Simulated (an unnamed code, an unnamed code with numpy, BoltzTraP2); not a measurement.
# Strain and the band edges of ZnGeS2 (invented, CuAu-ordered zincblende type), part 2 of 2

Aim: how do the band edges of ZnGeS2 (invented, CuAu-ordered zincblende type) move and split under small strains? The cell was relaxed beforehand at this level; its volume lies 19.9 % over that of the starting entry.

unnamed code; DFT LDA, scalar-relativistic, plane waves, PAW.

So far. Step 5 (Strained cell: uniform, -0.5 %): The pressure is 1.01 GPa.

## 9. Strained cell: along z, -0.5 %

The same strain reversed: the difference of the two runs gives the linear term.

The cell differs from the one that the last finished run ended in (c 5.994 → 5.934 Å).

input.yaml

```yaml
crystal:
  lattice:
    - [3.8558673643, 0.0, 0.0]
    - [0.0, 3.8558673643, 0.0]
    - [0.0, 0.0, 5.9342657966]
  atoms:
    - { symbol: Zn, position: [0.0, 0.0, 0.0] }
    - { symbol: Ge, position: [0.5, 0.5, 0.5] }
    - { symbol: S, position: [0.0, 0.5, 0.2134495117] }
    - { symbol: S, position: [0.5, 0.0, 0.7865504883] }
kpoints:
  mp_grid: { grid: [8, 8, 6] }
hamiltonian:
  xc: lda
scf:
  occupations: { method: gaussian, width: 0.01 }
  n_extra_bands: 8
output:
  forces: true
  stress: true
  eigenvalues: true
  eigenstates:
    kpoints:
      - [0.5, 0.5, 0.0]
      - [0.0, 0.5, 0.5]
      - [0.5, 0.0, 0.5]
      - [0.0, 0.0, 0.5]
      - [-0.053656823, -0.053656823, 0.5]
      - [-0.053656823, 0.053656823, 0.5]
  write_potential: true
  volumetric_format: npy
relax:
  adjacent_minimum: "off"
  f_tol: 0.002
  max_steps: 30
```

Launch:

```
dft run input.yaml --threads 2 --pin off --max-ram 5120MiB --backend cpu --events-out ev --progress --plain --runs-dir out
```

Numbers of over 12 decimals in the logs are rounded to 6 here.

What it wrote:

```text
[...]
Crystal: 4 atoms, lattice volume = 88.229 Å³
Basis set: ecut = 420 eV, 1755 PW (Γ)
Bands: 27, of which v1, the nominal top of the filled ones, is band 19 counted from 1 (18 counted from 0)
Symmetry: 8 space group operations
[...]
k-points: 60 of 384 (time reversal used)
[...]
k-point 59: bands = [... 15 lower, 1.9031, 1.9031, 2.3174, 6.3396, 8.3246, 8.3246, 10.1458, 10.7364, ... 4 higher]
--- Relaxed structure (2 steps of the walk, 2 accepted, 0 SCFs on fresh bases) ---
  F+E_penalty+E_count = -9202.19832144 eV   max|allowed force component| = 1.034e-3 eV/Å
  atoms:
    - { symbol: Zn, position: [0, 0.0, 0.0] }
    - { symbol: Ge, position: [0.5, 0.5, 0.500000] }
    - { symbol: S, position: [0, 0.5, 0.213402] }
    - { symbol: S, position: [0.5, 0.0, 0.786598] }
[key lines of the parts left out:]
SCF converged after 4 iterations
Free energy (F): -9202.198321 eV
Fermi energy:    6.525499 eV
P = ⅓ Tr σ = 0.3706 GPa (3.706 kbar)
```

Elapsed: 9.9 s, on 2 threads of Intel Xeon 6975P-C (Granite Rapids), shared host; peak memory 0.48 GiB.

From the run's Fermi level; bands 1 to 19 are filled. Levels at the listed points:

```
     k1       k2   k3  band 17 (eV)  band 18 (eV)  band 19 (eV)  band 20 (eV)  band 21 (eV)  band 22 (eV)
    0.5      0.5    0        -4.264        -3.796        -1.476        0.1534        0.1534         2.264
      0      0.5  0.5        -2.717        -2.485        -2.169        0.3759         2.566         2.982
    0.5        0  0.5        -2.717        -2.485        -2.169        0.3759         2.566         2.982
      0        0  0.5         -2.72         -2.72       -0.1532        0.7669         2.555         2.636
-0.0537  -0.0537  0.5        -2.853        -2.755       -0.1437        0.9621          2.62         2.708
-0.0537   0.0537  0.5        -2.853        -2.755       -0.1437        0.9621          2.62         2.708
```

## 10. Deformation potentials

Levels of different cells share no zero. Differences between bands need none; single edges are taken against the potential at the nuclei and a deep semicore band.

This step: DFT LDA, scalar-relativistic, plane waves, PAW (unnamed code with numpy post-processing).

Numbers from this step:

| Item | Value |
| --- | --- |
| modulus for uniform scaling (Voigt) | 64.9 GPa |
| conduction volume potential | 2.661 eV, from the deepest semicore band |
| valence volume potential | -1.778 eV, from the deepest semicore band |
| longitudinal constants | 79.5, 79.5, 98.4 GPa, along x, y and z of the run's Cartesian frame, ions relaxed |
| effective acoustic potentials | 2.77, 1.97 eV, electrons and holes, as the scattering model takes them: the volume part, with a shear part where a uniaxial potential or b and d were obtained; below cubic symmetry the r.m.s. over the strain directions that were run, each counted once |
| bulk modulus | 60.6 GPa |
| volume deformation potential of the gap | 4.439 eV, dE_gap/dlnV |
| pressure coefficient of the gap | -93.3 meV/GPa |

Central differences at +-0.005; hydro per unit volume strain; mean over a degenerate set; potential at the nuclei: smooth potential under a Gaussian of 0.2 Å, mean over atoms; neither reference gives absolute potentials. Deformation, by row:

```
strain        band             point  kx (Å⁻¹)  ky (Å⁻¹)  kz (Å⁻¹)  dE/d(strain), from the electrostatic potential at the nuclei (eV)  the same from the deepest semicore band (eV)  lowest branch less the mean (eV)  highest branch less the mean (eV)
 hydro  conduction                 M    -0.815    -0.815         0                                                              0.221                                         2.661                                 0                                  0
 hydro  conduction                 R         0    -0.815    -0.527                                                             -2.311                                         0.129                                 -                                  -
 hydro  conduction                 Z         0         0    -0.527                                                             -2.119                                          0.32                                 -                                  -
 hydro     valence  (0.05,0.05,-0.5)    -0.087    -0.087    -0.527                                                             -4.217                                        -1.778                                 -                                  -
    xx  conduction                 M    -0.815    -0.815         0                                                              1.022                                         2.832                            -1.392                              1.392
    xx  conduction                 R         0    -0.815    -0.527                                                             -1.451                                         0.359                                 -                                  -
    xx  conduction                 R    -0.815         0    -0.527                                                              1.481                                         3.291                                 -                                  -
    xx  conduction                 Z         0         0    -0.527                                                              -3.16                                         -1.35                                 -                                  -
    xx     valence  (0.05,0.05,-0.5)    -0.087    -0.087    -0.527                                                             -4.589                                        -2.779                                 -                                  -
    zz  conduction                 M    -0.815    -0.815         0                                                             -1.422                                         2.328                                 0                                  0
    zz  conduction                 R         0    -0.815    -0.527                                                             -6.968                                        -3.218                                 -                                  -
    zz  conduction                 Z         0         0    -0.527                                                             -0.014                                         3.736                                 -                                  -
    zz     valence  (0.05,0.05,-0.5)    -0.087    -0.087    -0.527                                                             -3.473                                         0.277                                 -                                  -
```

One per cent more volume, by uniform scaling, moves the gap of 0.31 eV by +44 meV.

## 11. Outcome

```json
{"modulus for uniform scaling (Voigt)": "64.9 GPa", "conduction volume potential": "2.661 eV, from the deepest semicore band", "valence volume potential": "-1.778 eV, from the deepest semicore band", "longitudinal constants": "79.5, 79.5, 98.4 GPa, along x, y and z of the run's Cartesian frame, ions relaxed", "effective acoustic potentials": "2.77, 1.97 eV, electrons and holes, as the scattering model takes them: the volume part, with a shear part where a uniaxial potential or b and d were obtained; below cubic symmetry the r.m.s. over the strain directions that were run, each counted once", "bulk modulus": "60.6 GPa", "volume deformation potential of the gap": "4.439 eV, dE_gap/dlnV", "pressure coefficient of the gap": "-93.3 meV/GPa"}
```

The gap changes by 4.44 eV per unit of uniform volume strain, and by -93 meV per GPa of hydrostatic pressure. Uniform shrinking of the cell narrows the gap. Pressure strains the axes unevenly, so the pressure coefficient follows from the strain along each axis and is not the volume potential over the bulk modulus. Differences between bands need no reference. Shifts of a single edge depend on the reference, and neither one used here is absolute. Spin–orbit coupling is left out, which can shift and split bands of the heavier elements. The structure was built on a prototype and is not known to exist; its stability against other structures was not tested. Below cubic symmetry pressure strains the axes unequally, so the pressure coefficient is built from the potentials along the axes and differs from −a/B.

[Launcher and loader lines and one remark on files are left out of these logs.]

[Logs are printed without paths, hosts, clocks, repeated set-up lines and the standing remarks that a program may print on its own settings, such as how far it seeks lower states.]

[Hosts, paths, dates, database ids (printed as entryN), source tags and the programs' standing remarks are cut or masked in the printed files.]
